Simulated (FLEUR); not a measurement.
# Magnetic state of 1 ML Co on Ag(111), fcc site, 2 substrate layers from several starts

Wanted: the moments of 1 ML Co on Ag(111), fcc site, 2 substrate layers and the energy of each order that was tried.

Main program and level: FLEUR MaX-R8.1; PBE; all-electron FLAPW film, Dirac cores, scalar-relativistic bands.

## 1. The structure

The cell holds 3 atoms: 2 Ag and 1 Co. Cell: a = 2.889 Å, b = 2.889 Å, c = 18.475 Å, α = 90.0°, β = 90.0°, γ = 120.0°. Pseudomorphic film on a typed substrate lattice, hard-sphere layer spacings, unrelaxed. Vacuum lies along c.

As a file:

```cif
data_structure
_symmetry_space_group_name_H-M 'P 1'
_symmetry_Int_Tables_number 1
_cell_length_a 2.8889
_cell_length_b 2.8889
_cell_length_c 18.4749
_cell_angle_alpha 90.000
_cell_angle_beta 90.000
_cell_angle_gamma 120.000
_cell_volume 133.53
loop_
_atom_site_label
_atom_site_type_symbol
_atom_site_fract_x
_atom_site_fract_y
_atom_site_fract_z
_atom_site_occupancy
Ag1 Ag 0.00000 0.00000 0.37889 1
Ag2 Ag 0.66667 0.33333 0.50657 1
Co3 Co 0.33333 0.66667 0.62111 1
```

## 2. Start 1: ferro +

The parallel start comes first: it shows whether parallel moments hold.

inpgen writes inp.xml from crystal.txt; cutoffs, mixing, functional, smearing and local orbitals are then set in the file. The k list default-1 (kpts.xml, not shown) is a Γ-centred 12×12×1 mesh; where the ranks do not divide the number of points, some are split in two of half the weight.

Contents of inp.xml:

```
<?xml version="1.0" encoding="UTF-8" standalone="no"?>
<fleurInput fleurInputVersion="0.39">
   <comment>
      CoAg2
   </comment>
   <calculationSetup>
      <cutoffs Kmax="3.6" Gmax="14.4" GmaxXC="14.4" numbands="0"/>
      <scfLoop itmax="120" minDistance="0.00002" maxIterBroyd="15" imix="Anderson" alpha="0.03" precondParam="0.0" spinf="2.0" sdNocoIR="T"/>
      <coreElectrons ctail="T" frcor="F" kcrel="0" coretail_lmax="0"/>
      <xcFunctional name="pbe" relativisticCorrections="F"/>
      <magnetism jspins="2"/>
      <soc l_soc="F" theta="0.0" phi="0.0" spav="F"/>
      <expertModes spex="0" secvar="F"/>
      <geometryOptimization l_f="F" forcealpha="1.0" forcemix="BFGS" epsdisp="0.00001" epsforce="0.00001"/>
      <ldaU l_linMix="F" mixParam="0.05" spinf="1.0"/>
   </calculationSetup>
   <cell>
      <bzIntegration valenceElectrons="51.0" mode="hist" fermiSmearingEnergy="0.00110248">
         <kPointListSelection listName="default-1"/>
         <xi:include xmlns:xi="http://www.w3.org/2001/XInclude" href="kpts.xml"> </xi:include>
      </bzIntegration>
      <xi:include xmlns:xi="http://www.w3.org/2001/XInclude" href="sym.xml"> </xi:include>
      <filmLattice scale="1.0" dVac="14.1" dTilda="16.6">
         <bravaisMatrixFilm>
            <row-1>    5.4592016751835271    -0.0000005234163420</row-1>
            <row-2>   -2.7296003842937093     4.7278075968099076</row-2>
         </bravaisMatrixFilm>
         <vacuumEnergyParameters vacuum="1" spinUp="-.25" spinDown="-.25"/>
         <vacuumEnergyParameters vacuum="2" spinUp="-.25" spinDown="-.25"/>
      </filmLattice>
   </cell>
   <atomSpecies>
      <species name="Silver (Ag)" element="Ag" atomicNumber="47">
         <mtSphere radius="2.42" gridPoints="801" logIncrement="0.016"/>
         <atomicCutoffs lmax="10" lnonsphr="8"/>
         <electronConfig flipSpins="F">
            <coreConfig>(1s1/2) (2s1/2) (2p1/2) (2p3/2) (3s1/2) (3p1/2) (3p3/2) (4s1/2) (3d3/2) (3d5/2)</coreConfig>
            <valenceConfig>(4p1/2) (4p3/2) (5s1/2) (4d3/2) (4d5/2)</valenceConfig>
            <stateOccupation state="(5s1/2)" spinUp="0.500000" spinDown="0.500000"/>
         </electronConfig>
         <energyParameters s="5" p="5" d="4" f="4"/>
         <lo type="SCLO" l="1" n="4" eDeriv="0"/>
      </species>
      <species name="Cobalt (Co2.001" element="Co" atomicNumber="27">
         <mtSphere radius="2.42" gridPoints="801" logIncrement="0.015"/>
         <atomicCutoffs lmax="10" lnonsphr="8"/>
         <electronConfig flipSpins="F">
            <coreConfig>(1s1/2) (2s1/2) (2p1/2) (2p3/2)</coreConfig>
            <valenceConfig>(3s1/2) (3p1/2) (3p3/2) (4s1/2) (3d3/2) (3d5/2)</valenceConfig>
            <stateOccupation state="(3d3/2)" spinUp="1.5005" spinDown="1.2995"/>
            <stateOccupation state="(3d5/2)" spinUp="3.0" spinDown="1.2"/>
         </electronConfig>
         <energyParameters s="4" p="4" d="3" f="4"/>
         <lo type="SCLO" l="0" n="3" eDeriv="0"/>
         <lo type="SCLO" l="1" n="3" eDeriv="0"/>
      </species>
   </atomSpecies>
   <atomGroups>
      <atomGroup species="Silver (Ag)">
         <filmPos label="                   1">.0000000000 .0000000000 -4.2281889144</filmPos>
         <force calculate="T" relaxXYZ="TTT"/>
      </atomGroup>
      <atomGroup species="Silver (Ag)">
         <filmPos label="                   2">-1.000/3.000 1.000/3.000 .2292357930</filmPos>
         <force calculate="T" relaxXYZ="TTT"/>
      </atomGroup>
      <atomGroup species="Cobalt (Co2.001">
         <filmPos label="                   3">1.000/3.000 -1.000/3.000 4.2281889144</filmPos>
         <force calculate="T" relaxXYZ="TTT"/>
      </atomGroup>
   </atomGroups>
   <output dos="F" band="F" slice="F">
      <bandDOS minEnergy="-.5*Htr" maxEnergy="0.5*Htr" sigma="0.015" storeEVData="T"/>
      <plotting iplot="0" polar="F">
         <plot TwoD="T" vec1="  1.0  0.0  0.0" vec2="  0.0  1.0  0.0" vec3="  0.0  0.0  1.0" zero="  0.0  0.0 -0.5" file="plot"/>
      </plotting>
      <moessbauerParams electricFieldGradient="F" isomerShift="F" coreHyperfine="F" valenceHyperfine="F"/>
   </output>
</fleurInput>
```

Contents of crystal.txt:

```
CoAg2
&input film=T cartesian=F /
2.88888511627  -0.00000027698  0.00000000000
-1.44444231826  2.50184803780  0.00000000000
0.00000000000  0.00000000000  1.00000000000
1.8897261246
1.0 1.0 1.0

3
47 0.00000000000  0.00000000000  -4.22818891441
47 0.66666666667  0.33333333333  0.22923579295
27 0.33333333333  0.66666666667  4.22818891441 : 2.001

&kpt div1=12 div2=12 div3=1 gamma=T /
```

Started as:

```console
> OMP_NUM_THREADS=1 inpgen -f crystal.txt > inpgen.log  # inp.xml is then edited as shown
> OMP_NUM_THREADS=1 mpirun -n 4 fleur_MPI > fleur.log
```

Log:

```text
Welcome to FLEUR        (www.flapw.de)
      MaX-Release 8.1          (www.max-centre.eu)

 ========== k-point set info ==========
 Selected k-point list: default-1
 k-point list type: mesh
 0 x 0 x 0
 Number of k points: 20

 ------------Calculation Setup---------------------------
 Number of MPI-tasks      :            4
 Number of PE/node        :            4
 Number of OMP-threads    :            1
 k-points in parallel     :            4
 pe's per k-point         :            1
 No of k-point loops      :            5
 Eigenvalue solver        :       lapack
 Number of basis functions:          367
 Approximate size of matrices (H+S) per k-point:         0.004 GB
 --------------------------------------------------------
 Iteration:     1   Distance:      45.70738715 me/bohr^3
 Iteration:     2   Distance:      12.69151089 me/bohr^3
 Iteration:     3   Distance:      10.90157096 me/bohr^3
 Iteration:     4   Distance:       7.82797908 me/bohr^3
 Iteration:     5   Distance:       6.09154758 me/bohr^3
 Iteration:     6   Distance:       6.52018695 me/bohr^3
 Iteration:     7   Distance:       3.42949196 me/bohr^3
 Iteration:     8   Distance:       3.62356768 me/bohr^3
 Iteration:     9   Distance:       2.83797979 me/bohr^3
 Iteration:    10   Distance:       3.86907079 me/bohr^3
[... 27 iterations left out ...]
 Iteration:    38   Distance:       0.00109158 me/bohr^3
 Iteration:    39   Distance:       0.00087827 me/bohr^3
 Iteration:    40   Distance:       0.00054642 me/bohr^3
 Iteration:    41   Distance:       0.00044419 me/bohr^3
 Iteration:    42   Distance:       0.00021167 me/bohr^3
 Iteration:    43   Distance:       0.00008851 me/bohr^3
 Iteration:    44   Distance:       0.00005369 me/bohr^3
 Iteration:    45   Distance:       0.00005380 me/bohr^3
 Iteration:    46   Distance:       0.00003694 me/bohr^3
 Iteration:    47   Distance:       0.00001771 me/bohr^3

 ********************************************************************
 Run finished successfully
 Stop message:
   all done
 ********************************************************************

--- out.xml (last complete iteration) ---
<iteration numberForCurrentRun="   47" overallNumber="   47">
         [... left out ...]
         <bandgap value="0.0414920967" units="eV"/>
         <sumValenceSingleParticleEnergies value="-57.4882640309" units="Htr"/>
         <FermiEnergy value="-0.1834027929" units="Htr"/>
         <valenceDensity>
            <mtCharges spin="1">
               <mtCharge atomType="1" total="7.7680340" s="0.1822586" p="3.0793441" d="4.4989950" f="0.0057485"/>
               <mtCharge atomType="2" total="7.7926728" s="0.1763279" p="3.1107930" d="4.4939549" f="0.0090240"/>
               <mtCharge atomType="3" total="8.9202606" s="1.2024163" p="3.1035493" d="4.6066167" f="0.0056853"/>
            </mtCharges>
            <mtCharges spin="2">
               <mtCharge atomType="1" total="7.7643669" s="0.1810260" p="3.0754746" d="4.5004356" f="0.0057506"/>
               <mtCharge atomType="2" total="7.7986653" s="0.1864089" p="3.1243504" d="4.4765695" f="0.0089704"/>
               <mtCharge atomType="3" total="6.9399690" s="1.2019400" p="3.1224740" d="2.6076532" f="0.0059353"/>
            </mtCharges>
            <spinDependentCharge spin="1" total="26.4402775" interstitial="1.8705381" mtSpheres="24.4809673" vacuum1="0.0375561" vacuum2="0.0512160"/>
            <spinDependentCharge spin="2" total="24.5597228" interstitial="1.9539550" mtSpheres="22.5030012" vacuum1="0.0559486" vacuum2="0.0468180"/>
            <totalCharge value="51.0000002474"/>
         </valenceDensity>
         [... left out ...]
         <allElectronCharges>
            <spinDependentCharge spin="1" total="61.4402775" interstitial="1.8715796" mtSpheres="59.4799237" vacuum1="0.0375561" vacuum2="0.0512180"/>
            <spinDependentCharge spin="2" total="59.5597228" interstitial="1.9549979" mtSpheres="57.5019563" vacuum1="0.0559486" vacuum2="0.0468200"/>
            <totalCharge value="121.0000002245"/>
         </allElectronCharges>
         <magneticMomentsInMTSpheres units="muBohr">
            <globalMagMoment atomType="1" vec="0.00000   0.00000   0.00367"/>
            <localMagMoment atomType="1" vec="0.00000   0.00000   0.00367"/>
            <globalMagMoment atomType="2" vec="0.00000   0.00000  -0.00599"/>
            <localMagMoment atomType="2" vec="0.00000   0.00000  -0.00599"/>
            <globalMagMoment atomType="3" vec="0.00000   0.00000   1.98029"/>
            <localMagMoment atomType="3" vec="0.00000   0.00000   1.98029"/>
         </magneticMomentsInMTSpheres>
         <moessbauerParams unitsHFF="kG" unitsIS="e/bohr^3" unitsEFG="Htr/bohr^2">
         </moessbauerParams>
         <totalEnergy value="   -12028.0091720784" units="Htr">
            <sumOfEigenvalues value="    -7223.1868080804">
               <coreElectrons value="-7165.6985440494"/>
               <valenceElectrons value="-57.4882640309"/>
            </sumOfEigenvalues>
            <densityCoulombPotentialIntegral value="-19297.6420741924"/>
            <densityEffectivePotentialIntegral value="-19765.0610424375"/>
            <chargeDenXCDenIntegral value="-358.5862927688"/>
            <FockExchangeEnergyValence value="0.0000000000"/>
            <FockExchangeEnergyCore value="0.0000000000"/>
            <atomTypeDependentContributions atomType="1">
               <electronNucleiInteractionDifferentMTs value="6435.7778712440"/>
               <MadelungTerm value="-9.9302796206"/>
            </atomTypeDependentContributions>
            <atomTypeDependentContributions atomType="2">
               <electronNucleiInteractionDifferentMTs value="6436.3246382896"/>
               <MadelungTerm value="-9.1560873863"/>
            </atomTypeDependentContributions>
            <atomTypeDependentContributions atomType="3">
               <electronNucleiInteractionDifferentMTs value="1666.9836991384"/>
               <MadelungTerm value="-4.3035008916"/>
            </atomTypeDependentContributions>
            <tkbTimesEntropy value="0.0002938282"/>
            <freeEnergy value="-12028.0094659066"/>
            <extrapolationTo0K value="-12028.0093189925"/>
         </totalEnergy>
         <densityConvergence units="me/bohr^3">
            <chargeDensity spin="1" distance="0.0000064648"/>
            <chargeDensity spin="2" distance="0.0000152055"/>
            <overallChargeDensity distance="0.0000177105"/>
            <spinDensity distance="0.0000152427"/>
         </densityConvergence>
      </iteration>
```

Wall time 96 s (4 MPI ranks of Arm Neoverse V2, shared host); peak memory 0.45 GiB.

Spin moment in the muffin-tin sphere by atom:

| atom | spin moment in the muffin-tin sphere (μB) |
| --- | --- |
| Ag1 | 0.00 |
| Ag2 | -0.01 |
| Co3 | 1.98 |

Numbers from this step:

| Item | Value |
| --- | --- |
| free energy | -327298.8113 eV |
| program's band gap on this mesh (in a metal only a level spacing) | 0.04149 eV |
| magnetization | 1.881 μB |
| final state | ferromagnetic |

After 47 cycles the largest moment stands at 1.98 μB.

## 3. Start 2: antiferro q=(0,1/2,0) +-

Another pattern of signs weighs the neighbour shells otherwise.

The cell is doubled to 6 atoms to hold this order. The mesh is halved along the doubled vector, so that both cells sample the same points. The k list default-1 (kpts.xml, not shown) is a Γ-centred 12×6×1 mesh.

Edit inp.xml of step 2 so:

```diff
@@ -17,3 +17,3 @@
    <cell>
-      <bzIntegration valenceElectrons="51.0" mode="hist" fermiSmearingEnergy="0.00110248">
+      <bzIntegration valenceElectrons="102.0" mode="hist" fermiSmearingEnergy="0.00110248">
          <kPointListSelection listName="default-1"/>
@@ -24,4 +24,4 @@
          <bravaisMatrixFilm>
-            <row-1>    5.4592016751835271    -0.0000005234163420</row-1>
-            <row-2>   -2.7296003842937093     4.7278075968099076</row-2>
+            <row-1>    5.4592014554650712    -0.0000006099657985</row-1>
+            <row-2>   -5.4592003989758862     9.4556156607223194</row-2>
          </bravaisMatrixFilm>
@@ -56,2 +56,15 @@
       </species>
+      <species name="Cobalt (Co-2.001" element="Co" atomicNumber="27">
+         <mtSphere radius="2.42" gridPoints="801" logIncrement="0.015"/>
+         <atomicCutoffs lmax="10" lnonsphr="8"/>
+         <electronConfig flipSpins="F">
+            <coreConfig>(1s1/2) (2s1/2) (2p1/2) (2p3/2)</coreConfig>
+            <valenceConfig>(3s1/2) (3p1/2) (3p3/2) (4s1/2) (3d3/2) (3d5/2)</valenceConfig>
+            <stateOccupation state="(3d3/2)" spinUp="1.2995" spinDown="1.5005"/>
+            <stateOccupation state="(3d5/2)" spinUp="1.2" spinDown="3.0"/>
+         </electronConfig>
+         <energyParameters s="4" p="4" d="3" f="4"/>
+         <lo type="SCLO" l="0" n="3" eDeriv="0"/>
+         <lo type="SCLO" l="1" n="3" eDeriv="0"/>
+      </species>
    </atomSpecies>
@@ -63,3 +76,11 @@
       <atomGroup species="Silver (Ag)">
-         <filmPos label="                   2">-1.000/3.000 1.000/3.000 .2292357930</filmPos>
+         <filmPos label="                   2">.0000000000 1.000/2.000 -4.2281889144</filmPos>
+         <force calculate="T" relaxXYZ="TTT"/>
+      </atomGroup>
+      <atomGroup species="Silver (Ag)">
+         <filmPos label="                   3">-1.000/3.000 1.000/6.000 .2292357930</filmPos>
+         <force calculate="T" relaxXYZ="TTT"/>
+      </atomGroup>
+      <atomGroup species="Silver (Ag)">
+         <filmPos label="                   4">-1.000/3.000 -1.000/3.000 .2292357930</filmPos>
          <force calculate="T" relaxXYZ="TTT"/>
@@ -67,3 +88,7 @@
       <atomGroup species="Cobalt (Co2.001">
-         <filmPos label="                   3">1.000/3.000 -1.000/3.000 4.2281889144</filmPos>
+         <filmPos label="                   5">1.000/3.000 1.000/3.000 4.2281889144</filmPos>
+         <force calculate="T" relaxXYZ="TTT"/>
+      </atomGroup>
+      <atomGroup species="Cobalt (Co-2.001">
+         <filmPos label="                   6">1.000/3.000 -1.000/6.000 4.2281889144</filmPos>
          <force calculate="T" relaxXYZ="TTT"/>
```

Contents of crystal.txt:

```
CoAg2
&input film=T cartesian=F /
2.88888500000  -0.00000032278  0.00000000000
-2.88888444093  5.00369632278  0.00000000000
0.00000000000  0.00000000000  1.00000000000
1.8897261246
1.0 1.0 1.0

6
47 0.00000000000  0.00000000000  -4.22818891441
47 0.00000000000  0.50000000000  -4.22818891441
47 0.66666650000  0.16666650000  0.22923579295
47 0.66666650000  0.66666650000  0.22923579295
27 0.33333350000  0.33333350000  4.22818891441 : 2.001
27 0.33333350000  0.83333350000  4.22818891441 : -2.001

&kpt div1=12 div2=6 div3=1 gamma=T /
```

Log:

```text
[banner, memory and clock lines left out]
Welcome to FLEUR        (www.flapw.de)
      MaX-Release 8.1          (www.max-centre.eu)

 ========== k-point set info ==========
 Selected k-point list: default-1
 k-point list type: mesh
 0 x 0 x 0
 Number of k points: 40

 [... set-up left out ...]
 Iteration:     1   Distance:      45.59642693 me/bohr^3
 Iteration:     2   Distance:      12.80029030 me/bohr^3
 Iteration:     3   Distance:      12.42144142 me/bohr^3
 Iteration:     4   Distance:      11.52234903 me/bohr^3
 Iteration:     5   Distance:       5.90258514 me/bohr^3
 Iteration:     6   Distance:       5.61192797 me/bohr^3
 Iteration:     7   Distance:       3.06758381 me/bohr^3
 Iteration:     8   Distance:       3.46196699 me/bohr^3
[... lines left out ...]
[... 100 iterations left out ...]
[... lines left out ...]
 Iteration:   115   Distance:       0.00187304 me/bohr^3
 Iteration:   116   Distance:       0.00175536 me/bohr^3
 Iteration:   117   Distance:       0.00168016 me/bohr^3
 Iteration:   118   Distance:       0.00166954 me/bohr^3
 Iteration:   119   Distance:       0.00163298 me/bohr^3
 Iteration:   120   Distance:       0.00162052 me/bohr^3

 ********************************************************************
 Run finished successfully
 Stop message:
   all done
 ********************************************************************

--- out.xml (last complete iteration) ---
<iteration numberForCurrentRun="  120" overallNumber="  120">
         [... left out ...]
         <bandgap value="0.0078429979" units="eV"/>
         <sumValenceSingleParticleEnergies value="-113.4357687751" units="Htr"/>
         <FermiEnergy value="-0.1653941675" units="Htr"/>
         [... left out ...]
         <magneticMomentsInMTSpheres units="muBohr">
            <globalMagMoment atomType="1" vec="0.00000   0.00000   0.00260"/>
            <globalMagMoment atomType="2" vec="0.00000   0.00000  -0.00260"/>
            <globalMagMoment atomType="3" vec="0.00000   0.00000   0.00936"/>
            <globalMagMoment atomType="4" vec="0.00000   0.00000  -0.00936"/>
            <globalMagMoment atomType="5" vec="0.00000   0.00000   1.93399"/>
            <globalMagMoment atomType="6" vec="0.00000   0.00000  -1.93399"/>
         </magneticMomentsInMTSpheres>
         [... left out ...]
         <totalEnergy value="   -24056.0084708004" units="Htr">
            <sumOfEigenvalues value="   -14442.8002289434">
               <coreElectrons value="-14329.3644601683"/>
               <valenceElectrons value="-113.4357687751"/>
            </sumOfEigenvalues>
         [... left out ...]
            <freeEnergy value="-24056.0090764263"/>
            <extrapolationTo0K value="-24056.0087736134"/>
         </totalEnergy>
         <densityConvergence units="me/bohr^3">
            <chargeDensity spin="1" distance="0.0011074680"/>
            <chargeDensity spin="2" distance="0.0011055613"/>
            <overallChargeDensity distance="0.0015071242"/>
            <spinDensity distance="0.0016205182"/>
         </densityConvergence>
      </iteration>
```

The job ended after 35 min (4 MPI ranks; peak memory 2.4 GiB).

The run stopped without converging, so none of its numbers is a property of the system.

After 120 cycles the density distance stands at 0.0016 me/bohr³, falling at every cycle, but slowly.

(Part 1 of 3 ends here.)

[Logs and program files are shortened in this print: banners, set-up blocks, solver, clock and traceback lines can be left out without a mark of their own.]

[Logs are printed without paths, hosts, clocks, repeated set-up lines and the standing remarks that a program may print on its own settings, such as how far it seeks lower states.]

[Hosts, paths, dates, database ids (printed as entryN), source tags and the programs' standing remarks are cut or masked in the printed files.]

[Where a cell is said to come from a database of computed structures, the database is the Materials Project.]
